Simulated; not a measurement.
# H on Ta(110), ontop start, 2x2 cell: photoemission fingerprints

Aim: how the adsorbate changes the work function, the valence spectrum and the core levels in H on Ta(110), ontop start, 2x2 cell. Spin–orbit coupling is left out of the bands throughout.

Calculated with an electronic-structure code; DFT, PBE, plane-wave PAW, default files, scalar-relativistic.

### Step 1. Set-up

The cell holds 4 atoms: 4 Ta. Its edges and angles: a = 3.310 Å, b = 2.867 Å, c = 22.022 Å, α = 90.0°, β = 90.0°, γ = 54.7°. It derives from Ta. Vacuum lies along c.

### Step 2. The clean face

The clean face is the reference for what the added atoms change.

File input.yaml:

```yaml
crystal:
  lattice:
    - [3.31, 0.0, 0.0]
    - [1.655, 2.3405234457, 0.0]
    - [0.0, 0.0, 22.0215703372]
  atoms:
    - { symbol: Ta, position: [0.0, 0.0, 0.659424833] }
    - { symbol: Ta, position: [0.5, 0.0, 0.553141611] }
    - { symbol: Ta, position: [0.0, 0.0, 0.446858389] }
    - { symbol: Ta, position: [0.5, 0.0, 0.340575167] }
kpoints:
  mp_grid: { grid: [16, 16, 1] }
scf:
  occupations: { method: fermi_dirac, width: 0.05 }
  n_extra_bands: 12
hamiltonian:
  xc: pbe
  pseudopotentials: { kind: paw }
output:
  forces: true
  write_potential: true
  volumetric_format: []
  dos:
    projected: true
    de: 0.05
    e_range: [-30, 12]
    method: { smearing: { sigma: 0.1, scheme: gaussian } }
efield:
  axis: 3
  dipole_correction: true
relax:
  f_tol: 0.03
  max_steps: 50
  constraints: [{ sites: [2, 3] }]
```

Launch:

```sh
dft run input.yaml --threads 4 --pin off --max-ram 20480MiB --backend cpu --events-out ev --progress --plain --runs-dir out
```

Numbers of over 12 decimals in the logs are rounded to 6 here.

The program printed:

```text
scf.n_extra_bands = 12 over 26 filled bands (N_el = 52.0): the run solves 38 bands
Engine: dft, aarch64-unknown-linux-gnu
Pseudopotentials: kind: paw
Pseudopotential: Ta, paw, valence charge 13, recommended cutoff 420 eV (normal), Ta.paw
Functional definition: PBE
  parameter kappa = 0.804
  parameter beta = 0.066725
  exchange = pbe_x(kappa = kappa, mu = beta*pi^2/3)
  correlation = pbe_c(beta = beta)
Crystal: 4 atoms, lattice volume = 170.604 Å³
Basis set: ecut = 420 eV, 3347 PW (Γ), exchange–correlation on 48×40×300 points (8 copies of the dense FFT grid, shifted against one another)
Bands: 38, of which v1, the nominal top of the filled ones, is band 26 counted from 1 (25 counted from 0)
Symmetry: 4 space group operations
k-points: 73 of 256
Non-local potential: Ta, projectors of the file, l = 0: 3, l = 1: 2, l = 2: 2, l = 3: 1
PAW form: soft (Blöchl's): semilocal exchange-correlation on the pseudo side does not see the compensation charge
PAW one-centre angular grid: Ta, 590 points (default); XC on 64 Gauss nodes
Initial density: superposition of atomic densities (neutral atoms: chi_scale 0, normalization atom), corrected by the library's trained network
Initial wavefunctions: pseudopotential atomic-orbital guess
Functional: x = pbe(κ = 0.804, μ = 0.219515), c = pbe(β = 0.066725)
SCF iter   1: F=—  HF=-39726.741260 eV  |F-HF|=—  |Δ(HF+E_count)|=         —  Δρ=5.89e-3  dr2=1.22e0  ethr=1.77e-3  p=0.000 e·Å  D=1.55e-13 V/Å  ΔV_dip=-0.00 eV  dr2_dipole=2.81e-6  V_vac-E_F(+/−)=5.02/5.02 eV  ⟨swp⟩=6.7  Hψ=12199  notcnv=0  defer=47
efield: sawtooth ramp at fractional position 0.9500 (placed from the atoms, in the widest stretch of the axis that holds none; the zero of the levels goes with the place), width 0.1000; the density the first Hamiltonian is built on has a dipole p = 0.000 e·Å; the dipole correction subtracts the counter field D = 1.55e-13 V/Å, which shifts the + side's vacuum level by -0.00 eV against the − side's; the planar-averaged density in the ramp window peaks in size at 4.4e-5 e/Å³
preconditioner: auto → LDOS  [metal: Δε(μ)=0.021 eV  Ē_g=5.208 eV  σ=0.050 eV  W_gap=0.10  n_scr=14 (ndim 8)  ℏωp=12.7 eV  f_vac=0.489  D(μ)=5.66/eV (n_scr^D=36)  β→1.0]
SCF iter   2: F=—  HF=-39726.702352 eV  |F-HF|=—  |Δ(HF+E_count)|=   3.89e-2  Δρ=1.70e-3  dr2=9.06e-3  ethr=1.77e-3  p=0.000 e·Å  D=5.85e-6 V/Å  ΔV_dip=-0.00 eV  dr2_dipole=1.32e-6  V_vac-E_F(+/−)=4.85/4.85 eV  ⟨swp⟩=1.0  Hψ=3362  notcnv=0  defer=119
SCF iter   3: F=—  HF=-39726.702121 eV  |F-HF|=—  |Δ(HF+E_count)|=   2.31e-4  Δρ=5.26e-4  dr2=2.55e-3  ethr=1.74e-5  p=-0.000 e·Å  D=-3.86e-7 V/Å  ΔV_dip=0.00 eV  dr2_dipole=7.76e-8  V_vac-E_F(+/−)=4.87/4.87 eV  ⟨swp⟩=2.9  Hψ=5469  notcnv=0  defer=279
SCF iter   4: F=—  HF=-39726.702024 eV  |F-HF|=—  |Δ(HF+E_count)|=   9.71e-5  Δρ=1.36e-4  dr2=1.07e-4  ethr=4.90e-6  p=0.000 e·Å  D=2.06e-6 V/Å  ΔV_dip=-0.00 eV  dr2_dipole=4.78e-12  V_vac-E_F(+/−)=4.86/4.86 eV  ⟨swp⟩=2.4  Hψ=3582  notcnv=0  defer=279
iter 5 did not close the SCF: its close was put off for the readings that it lacked (scf_convergence_deferred on its scf_iter line)
SCF iter   5: F=-39726.702034 eV  HF=-39726.702033 eV  |F-HF|=8.39e-7  |Δ(HF+E_count)|=   8.87e-6  Δρ=3.38e-5  dr2=3.20e-6  ethr=2.06e-7  p=0.000 e·Å  D=1.15e-6 V/Å  ΔV_dip=-0.00 eV  dr2_dipole=4.30e-11  V_vac-E_F(+/−)=4.85/4.85 eV  ⟨swp⟩=2.2  Hψ=3361  notcnv=0  defer=279
SCF iter   6: F=-39726.702035 eV  HF=-39726.702035 eV  |F-HF|=1.40e-7  |Δ(HF+E_count)|=   2.24e-6  Δρ=1.28e-5  dr2=6.56e-7  ethr=6.16e-9  p=0.000 e·Å  D=6.23e-7 V/Å  ΔV_dip=-0.00 eV  dr2_dipole=1.76e-11  V_vac-E_F(+/−)=4.85/4.85 eV  ⟨swp⟩=15.2  Hψ=24249  notcnv=0
SCF 1 converged in 6 iterations: F = -39726.702035 eV  dr2 = 6.56e-7
  greatest PAW one-centre occupation: 0.999 electrons in one spin orbital (limit 2), on the Ta atom at site 3 (counted from 0), in its partial waves of l = 0
relax step   1: F+E_penalty+E_count = -39726.70203505 eV  Δ(F+E_penalty+E_count) = +0.000e0 eV  max|allowed force component| = 4.476e-1 eV/Å  Δτ_max = 0.0000 Å  (6 SCF iters, dr2 threshold 2.25e-5 eV, accepted)
Initial density: handed on by an earlier stage of this run
Initial wavefunctions: those handed on with the density
iter 1 solved again at ethr=2.35e-3 eV; its pass at ethr=3.10e-3 eV (dr2=1.22e0 eV) is discarded
SCF iter   1: F=—  HF=-39726.781908 eV  |F-HF|=—  |Δ(HF+E_count)|=         —  Δρ=1.08e-2  dr2=1.17e0  ethr=2.35e-3  p=0.000 e·Å  D=4.37e-7 V/Å  ΔV_dip=-0.00 eV  dr2_dipole=4.43e-3  V_vac-E_F(+/−)=4.89/4.89 eV  ⟨swp⟩=1.0  Hψ=10552  notcnv=0  defer=236
efield: sawtooth ramp at fractional position 0.9500 (handed on by an earlier solve), width 0.1000; the density the first Hamiltonian is built on has a dipole p = 0.000 e·Å; the dipole correction subtracts the counter field D = 4.37e-7 V/Å, which shifts the + side's vacuum level by -0.00 eV against the − side's; the planar-averaged density in the ramp window peaks in size at 1.8e-5 e/Å³
preconditioner: auto → LDOS  [metal: Δε(μ)=0.003 eV  Ē_g=5.351 eV  σ=0.050 eV  W_gap=0.02  n_scr=14 (ndim 8)  ℏωp=12.7 eV  f_vac=0.497  D(μ)=5.15/eV (n_scr^D=20)  β→1.0]
SCF iter   2: F=—  HF=-39726.719538 eV  |F-HF|=—  |Δ(HF+E_count)|=   6.24e-2  Δρ=6.41e-3  dr2=3.17e-1  ethr=2.25e-3  p=0.015 e·Å  D=1.55e-2 V/Å  ΔV_dip=-0.34 eV  dr2_dipole=1.94e-3  V_vac-E_F(+/−)=4.50/4.84 eV  ⟨swp⟩=2.9  Hψ=4149  notcnv=0  defer=236
SCF iter   3: F=—  HF=-39726.683836 eV  |F-HF|=—  |Δ(HF+E_count)|=   3.57e-2  Δρ=1.89e-3  dr2=2.57e-2  ethr=6.10e-4  p=0.007 e·Å  D=6.93e-3 V/Å  ΔV_dip=-0.15 eV  dr2_dipole=1.18e-3  V_vac-E_F(+/−)=4.71/4.86 eV  ⟨swp⟩=3.2  Hψ=5026  notcnv=0  defer=265
SCF iter   4: F=—  HF=-39726.680059 eV  |F-HF|=—  |Δ(HF+E_count)|=   3.78e-3  Δρ=4.25e-4  dr2=6.83e-4  ethr=4.94e-5  p=0.007 e·Å  D=7.51e-3 V/Å  ΔV_dip=-0.17 eV  dr2_dipole=3.01e-5  V_vac-E_F(+/−)=4.70/4.86 eV  ⟨swp⟩=2.7  Hψ=4707  notcnv=0  defer=268
SCF iter   5: F=—  HF=-39726.680083 eV  |F-HF|=—  |Δ(HF+E_count)|=   2.39e-5  Δρ=1.24e-4  dr2=8.34e-5  ethr=1.31e-6  p=0.007 e·Å  D=7.48e-3 V/Å  ΔV_dip=-0.16 eV  dr2_dipole=1.08e-5  V_vac-E_F(+/−)=4.70/4.86 eV  ⟨swp⟩=2.2  Hψ=3340  notcnv=0  defer=268
SCF iter   6: F=—  HF=-39726.680099 eV  |F-HF|=—  |Δ(HF+E_count)|=   1.58e-5  Δρ=3.85e-5  dr2=1.88e-5  ethr=2.41e-8  p=0.007 e·Å  D=7.30e-3 V/Å  ΔV_dip=-0.16 eV  dr2_dipole=6.77e-6  V_vac-E_F(+/−)=4.70/4.86 eV  ⟨swp⟩=19.3  Hψ=25527  notcnv=0
SCF iter   7: F=-39726.680101 eV  HF=-39726.680102 eV  |F-HF|=9.11e-7  |Δ(HF+E_count)|=   2.76e-6  Δρ=1.30e-5  dr2=1.50e-6  ethr=2.41e-8  p=0.007 e·Å  D=7.23e-3 V/Å  ΔV_dip=-0.16 eV  dr2_dipole=4.41e-8  V_vac-E_F(+/−)=4.70/4.86 eV  ⟨swp⟩=12.6  Hψ=20716  notcnv=0
SCF 2 converged in 7 iterations: F = -39726.680101 eV  dr2 = 1.50e-6
  greatest PAW one-centre occupation: 1.000 electrons in one spin orbital (limit 2), on the Ta atom at site 0 (counted from 0), in its partial waves of l = 0
relax step   2: F+E_penalty+E_count = -39726.68010078 eV  Δ(F+E_penalty+E_count) = +2.193e-2 eV  max|allowed force component| = 8.236e-1 eV/Å  Δτ_max = 0.1931 Å  (7 SCF iters, dr2 threshold 1.25e-5 eV, rejected (line search))
iter 1 solved again at ethr=7.51e-4 eV; its pass at ethr=3.10e-3 eV (dr2=3.90e-1 eV) is discarded
SCF iter   1: F=—  HF=-39726.755645 eV  |F-HF|=—  |Δ(HF+E_count)|=         —  Δρ=5.79e-3  dr2=3.75e-1  ethr=7.51e-4  p=0.007 e·Å  D=7.23e-3 V/Å  ΔV_dip=-0.16 eV  dr2_dipole=4.91e-4  V_vac-E_F(+/−)=4.68/4.84 eV  ⟨swp⟩=1.2  Hψ=9241  notcnv=0  defer=265
efield: sawtooth ramp at fractional position 0.9500 (handed on by an earlier solve), width 0.1000; the density the first Hamiltonian is built on has a dipole p = 0.007 e·Å; the dipole correction subtracts the counter field D = 7.23e-3 V/Å, which shifts the + side's vacuum level by -0.16 eV against the − side's; the planar-averaged density in the ramp window peaks in size at 9.4e-6 e/Å³
preconditioner: auto → LDOS  [metal: Δε(μ)=0.025 eV  Ē_g=5.245 eV  σ=0.050 eV  W_gap=0.12  n_scr=14 (ndim 8)  ℏωp=12.7 eV  f_vac=0.493  D(μ)=5.25/eV (n_scr^D=28)  β→1.0]
SCF iter   2: F=—  HF=-39726.734566 eV  |F-HF|=—  |Δ(HF+E_count)|=   2.11e-2  Δρ=3.31e-3  dr2=7.10e-2  ethr=7.21e-4  p=-0.003 e·Å  D=-2.66e-3 V/Å  ΔV_dip=0.06 eV  dr2_dipole=9.61e-3  V_vac-E_F(+/−)=4.92/4.86 eV  ⟨swp⟩=2.8  Hψ=3966  notcnv=0  defer=266
SCF iter   3: F=—  HF=-39726.725568 eV  |F-HF|=—  |Δ(HF+E_count)|=   9.00e-3  Δρ=1.04e-3  dr2=8.95e-3  ethr=1.37e-4  p=0.003 e·Å  D=3.09e-3 V/Å  ΔV_dip=-0.07 eV  dr2_dipole=6.76e-4  V_vac-E_F(+/−)=4.79/4.86 eV  ⟨swp⟩=2.5  Hψ=4672  notcnv=0  defer=270
SCF iter   4: F=—  HF=-39726.724441 eV  |F-HF|=—  |Δ(HF+E_count)|=   1.13e-3  Δρ=2.44e-4  dr2=4.43e-4  ethr=1.72e-5  p=0.003 e·Å  D=2.69e-3 V/Å  ΔV_dip=-0.06 eV  dr2_dipole=9.94e-5  V_vac-E_F(+/−)=4.80/4.86 eV  ⟨swp⟩=2.1  Hψ=3340  notcnv=0  defer=270
SCF iter   5: F=—  HF=-39726.724441 eV  |F-HF|=—  |Δ(HF+E_count)|=   5.75e-7  Δρ=8.28e-5  dr2=4.48e-5  ethr=8.52e-7  p=0.003 e·Å  D=2.77e-3 V/Å  ΔV_dip=-0.06 eV  dr2_dipole=2.73e-6  V_vac-E_F(+/−)=4.80/4.86 eV  ⟨swp⟩=2.0  Hψ=3333  notcnv=0  defer=270
SCF iter   6: F=—  HF=-39726.724334 eV  |F-HF|=—  |Δ(HF+E_count)|=   1.07e-4  Δρ=1.98e-5  dr2=1.98e-6  ethr=8.62e-8  p=0.003 e·Å  D=2.92e-3 V/Å  ΔV_dip=-0.06 eV  dr2_dipole=5.15e-7  V_vac-E_F(+/−)=4.80/4.86 eV  ⟨swp⟩=2.0  Hψ=3535  notcnv=0  defer=270
SCF iter   7: F=—  HF=-39726.724334 eV  |F-HF|=—  |Δ(HF+E_count)|=   3.79e-7  Δρ=5.95e-6  dr2=1.71e-7  ethr=3.81e-9  p=0.003 e·Å  D=2.96e-3 V/Å  ΔV_dip=-0.07 eV  dr2_dipole=7.11e-9  V_vac-E_F(+/−)=4.80/4.86 eV  ⟨swp⟩=2.5  Hψ=4384  notcnv=0  defer=270
SCF iter   8: F=-39726.724334 eV  HF=-39726.724334 eV  |F-HF|=2.24e-9  |Δ(HF+E_count)|=   8.52e-8  Δρ=1.67e-6  dr2=1.80e-8  ethr=1.92e-10  p=0.003 e·Å  D=3.00e-3 V/Å  ΔV_dip=-0.07 eV  dr2_dipole=2.03e-11  V_vac-E_F(+/−)=4.79/4.86 eV  ⟨swp⟩=16.5  Hψ=21414  notcnv=0
SCF 3 converged in 8 iterations: F = -39726.724334 eV  dr2 = 1.80e-8
relax step   3: F+E_penalty+E_count = -39726.72433416 eV  Δ(F+E_penalty+E_count) = -2.230e-2 eV  max|allowed force component| = 2.027e-2 eV/Å  Δτ_max = 0.0955 Å  (8 SCF iters, accepted)
NSCF: frozen V_eff on 73 k-points
the band table was solved once a step of the walk had ended and its energy, with any forces and stress, was formed, with the checks that follow a solve (13870 applications of the Hamiltonian). They found nothing against the state; the energy, forces and stress were not computed again (output.eigenvalues in the input reference)
WARN: The output density's exchange-correlation potential varies sharply where the density is thin. Do not read a vacuum level from v_tot or v_xc, or from such a field of the output density. On a cell that repeats whose density bears no net charge and no dipole along the vacuum's axis use v_es (v_loc + v_h of the components); under efield.dipole_correction with no amplitude use v_es + v_field, which holds any externa [...]
SCF converged after 8 iterations
Free energy (F): -39726.724334 eV
Harris-Foulkes:  -39726.724334 eV  (|F-HF|=2.24e-9)
Internal energy: -39726.681452 eV  (E = F + TS)
E sigma→0 (E₀):  -39726.702893 eV
Entropy (-TS):   -0.042882 eV (-10.721 meV/atom)
Fermi energy:    5.290179 eV
Dipole field:    D = 0.002992 V/Å  (p = 0.002821 e·Å, saw-weighted, corrected)
Work function:   Φ+ = 4.7948 eV   Φ− = 4.8607 eV
Levels:          The Fermi level and band energies are counted from a zero that moves with the ramp; work functions are not
--- Per-component energies (eV) ---
  E_band       = -1113.534408
  E_kinetic    = 1457.861146
  E_local      = -42247.429243  (includes V_loc(G=0)·N_el)
  E_nonlocal   = 59.619798
  E_hartree    = 20439.309988
  E_xc         = -870.177074
  E_vxc        = -811.295176  (∫ρ·V_xc dr)
  E_paw        = -33585.911834  (= ΣΔE_a)
  E_vpaw       = -450.894263  (= ΣTr[D̂ρ^β])
  E_aug_tail   = 0.000572  (compensation charges beyond the density's cutoff)
  E_efield     = 0.000004  (sawtooth field / dipole correction)
  E_vefield    = 0.003661  (∫n·V_field dr)
  E_ewald      = 15020.045189
  E_smearing   = -0.042882  (= −TS)
  E_closure    = -0.000000  (closes the sum)
  Σ components = -39726.724334   (vs F -39726.724334, Δ=0.00e0)
--- Forces (eV/Å), atoms counted from 1 ---
  atom   1  Ta     0.00000000     0.00000000     0.02027367
  atom   2  Ta     0.00000000    -0.00000000    -0.01148245
  atom   3  Ta     0.00000000    -0.00000000    -0.46748632
  atom   4  Ta     0.00000000     0.00000000     0.45872243
  max |Σ_I F_I| component: 2.73e-5 eV/Å
--- Band table (eV; the first three rows and the last of 73) ---
  k-point 0: bands = [... 22 lower, 4.7882, 5.0032, 5.1144, 5.6802, 5.7221, 5.8677, 6.3114, 6.5660, ... 8 higher]
  k-point 1: bands = [... 22 lower, 4.7965, 5.1463, 5.1564, 5.6066, 5.8198, 5.8825, 6.2195, 6.2712, ... 8 higher]
  k-point 2: bands = [... 22 lower, 4.8581, 5.0399, 5.3916, 5.5289, 5.6027, 5.9124, 6.0532, 6.3325, ... 8 higher]
  k-point 72: bands = [... 22 lower, 4.0229, 4.4821, 4.5083, 4.6812, 5.4757, 5.5239, 5.7528, 7.5447, ... 8 higher]
--- Relaxed structure (3 steps of the walk, 2 accepted, 0 SCFs on fresh bases) ---
  F+E_penalty+E_count = -39726.72433416 eV   max|allowed force component| = 2.027e-2 eV/Å
  atoms:
    - { symbol: Ta, position: [1.1327936607359551e-18, -2.2655873214719102e-18, 0.655087] }
    - { symbol: Ta, position: [0.5, 0, 0.553215] }
    - { symbol: Ta, position: [0.0, 0.0, 0.446858389] }
    - { symbol: Ta, position: [0.5, 0.0, 0.340575167] }
```

It took 34 s on 4 threads of Arm Neoverse V1, shared host; peak memory 0.74 GiB; 2.2 min of CPU time.

Relaxation path:

```csv
step,energy less that of the first step (eV),largest force component (eV/Å)
1,0.0000,0.4476
2,0.0219,0.8236
3,-0.0223,0.0203
```

Relaxation step 2 was tried and not accepted.

Forces are held to the 4 operations that the run works with; a distortion that breaks them can't arise in this run.

The atoms that moved most (Å):

```
atom     dx     dy      dz  length
 Ta1  0.000  0.000  -0.096   0.096
```

The relaxed structure:

```cif
data_structure
_symmetry_space_group_name_H-M 'P 1'
_symmetry_Int_Tables_number 1
_cell_length_a 3.3100
_cell_length_b 2.8665
_cell_length_c 22.0216
_cell_angle_alpha 90.000
_cell_angle_beta 90.000
_cell_angle_gamma 54.736
_cell_volume 170.60
loop_
_atom_site_label
_atom_site_type_symbol
_atom_site_fract_x
_atom_site_fract_y
_atom_site_fract_z
_atom_site_occupancy
Ta1 Ta 0.00000 0.00000 0.65509 1
Ta2 Ta 0.50000 0.00000 0.55322 1
Ta3 Ta 0.00000 0.00000 0.44686 1
Ta4 Ta 0.50000 0.00000 0.34058 1
```

This step gave:

| Property | Result |
| --- | --- |
| free energy | -39726.7243 eV |
| energy at zero smearing | -39726.7029 eV |
| smearing term TS | 0.04288 eV |
| Fermi energy | 5.290 eV |
| symmetry operations | 4 |
| zero of energy | Fermi level |
| share of occupied states in no projected shell | 0.018 of the occupied states in the window |
| DOS at the Fermi level | 5.109 states/eV/cell |
| work function, upper face | 4.795 eV |
| work function, lower face | 4.861 eV |

The DOS has structure finer than the step of the table below, so its rows give means over 0.5 eV, whole bins alone (the curve runs from -9.18 to 3.83 eV). Peaks (eV: height): total -2.88: 4.94, -1.48: 7.95, -0.28: 7.33, 2.62: 4.95; Ta 5d -2.88: 4.14, -1.48: 7.65, -0.28: 6.18, 2.62: 4.46; Ta 6s -4.88: 0.797, -4.17: 1.16, -3.67: 1.05, -0.17: 0.751; Ta 6p* -0.17: 0.434, 1.23: 0.423, 2.12: 0.271, 2.73: 0.272.

* holds the states left over by the projection beside any projected weight of its own. The DOS by E, zero at the Fermi level; means over each step; values in states/eV/cell:

```
E (eV)   total    Ta 5d   Ta 6s   Ta 6p*
  -8.0  4.1e-5        0  4.1e-5        0
  -7.5  0.0967   4.2e-4  0.0952  0.00107
  -7.0   0.215  0.00210   0.209  0.00385
  -6.5   0.290  0.00927   0.273  0.00733
  -6.0   0.478   0.0303   0.434   0.0137
  -5.5   0.525   0.0515   0.456   0.0175
  -5.0   0.811    0.158   0.626   0.0267
  -4.5    1.21    0.436   0.738   0.0341
  -4.0    2.34     1.38   0.906   0.0478
  -3.5    3.00     2.09   0.848   0.0623
  -3.0    4.10     3.33   0.677   0.0865
  -2.5    2.88     2.51   0.304   0.0679
  -2.0    1.85     1.71  0.0906   0.0454
  -1.5    5.99     5.73   0.123    0.136
  -1.0    6.52     6.03   0.284    0.205
  -0.5    6.51     5.62   0.595    0.298
   0.0    5.61     4.72   0.538    0.352
   0.5    3.43     2.78   0.302    0.347
   1.0    2.68     2.12   0.191    0.378
   1.5    2.73     2.35   0.169    0.208
   2.0    3.21     2.83   0.174    0.213
   2.5    3.96     3.53   0.195    0.236
   3.0    4.38     3.98   0.166    0.231
   3.5    4.66     4.32   0.124    0.214
```

The planar mean, electrostatic potential oscillates, so the rows of the table below give means over windows of 1 Å about each position, cut where the curve ends. Its maxima inside the range that stand out by 2 % of the span (Å: eV): 8.7: -1.26, 11.0: -1.24, 13.4: -2.26. Its minima: 7.5: -19.7, 9.8: -19.5, 12.2: -19.5, 14.4: -19.6.

From the Fermi level. The planar mean, electrostatic potential by z; means over each step:

z (Å), planar mean, electrostatic potential (eV) and a bar from the least value:
```
        0        4.8 ##############################
        1        4.9 ##############################
        2        4.9 ##############################
        3        4.9 ##############################
        4        4.8 ##############################
        5        4.6 ##############################
        6        2.1 ##########################
        7      -11.7 ######
        8      -11.5 ######
        9       -5.9 ##############
       10      -15.8 
       11       -3.7 ##################
       12      -15.6 
       13       -6.6 #############
       14      -12.8 ####
       15      -10.4 ########
       16        2.5 ###########################
       17        4.6 ##############################
       18        4.8 ##############################
       19        4.8 ##############################
       20        4.8 ##############################
       21        4.8 ##############################
```

The spectra weight each projected shell by its atomic cross section (Dirac–Hartree–Slater) and angular factor, for unpolarised light with the analyser at 90° from the beam. Broadening, on top of any smearing of the DOS itself: a Gaussian of 0.45 eV and a Lorentzian of 0.2 eV plus 0.08 times the binding energy (full widths), Fermi edge at 77 K. Each atom is damped by exp[−depth/(λ cos θ)], θ = 60° from the normal, λ from the universal curve. The files freeze Ta 4f, so the spectra stop above those lines. Curves are cut 10 eV under the photon energy, above any shell that the free atom's threshold puts out of reach, or at the lower edge of the window: 9.2 eV at 21.2 eV, 9.2 eV at 100 eV, 9.2 eV at 1486.7 eV, 9.2 eV at 5414.7 eV and 9.2 eV at 8047.8 eV. Dipole terms alone, which is rough above 3 keV; no background, satellites or final-state effects.

How the area divides among the shells (%):

| shell | 21.2 eV | 100 eV | 1486.7 eV | 5414.7 eV | 8047.8 eV |
| --- | --- | --- | --- | --- | --- |
| Ta 6s | 0.1 | 3.0 | 4.3 | 10.2 | 15.2 |
| Ta 5d | 99.7 | 96.9 | 95.4 | 89.2 | 84.0 |

At the Fermi level the DOS is 5.11 states/eV a cell, and on the broadened curves Ta 5d holds 84 % of the total there.

[end of part 1 of 4]

[Logs are printed without paths, hosts, clocks, repeated set-up lines and the standing remarks that a program may print on its own settings, such as how far it seeks lower states.]

[Hosts, paths, dates, database ids (printed as entryN), source tags and the programs' standing remarks are cut or masked in the printed files.]

[Maps of the electrostatic potential energy from the program leave out the sawtooth potential of an applied field or a dipole correction, so their vacuum need not be flat; work functions include it.]
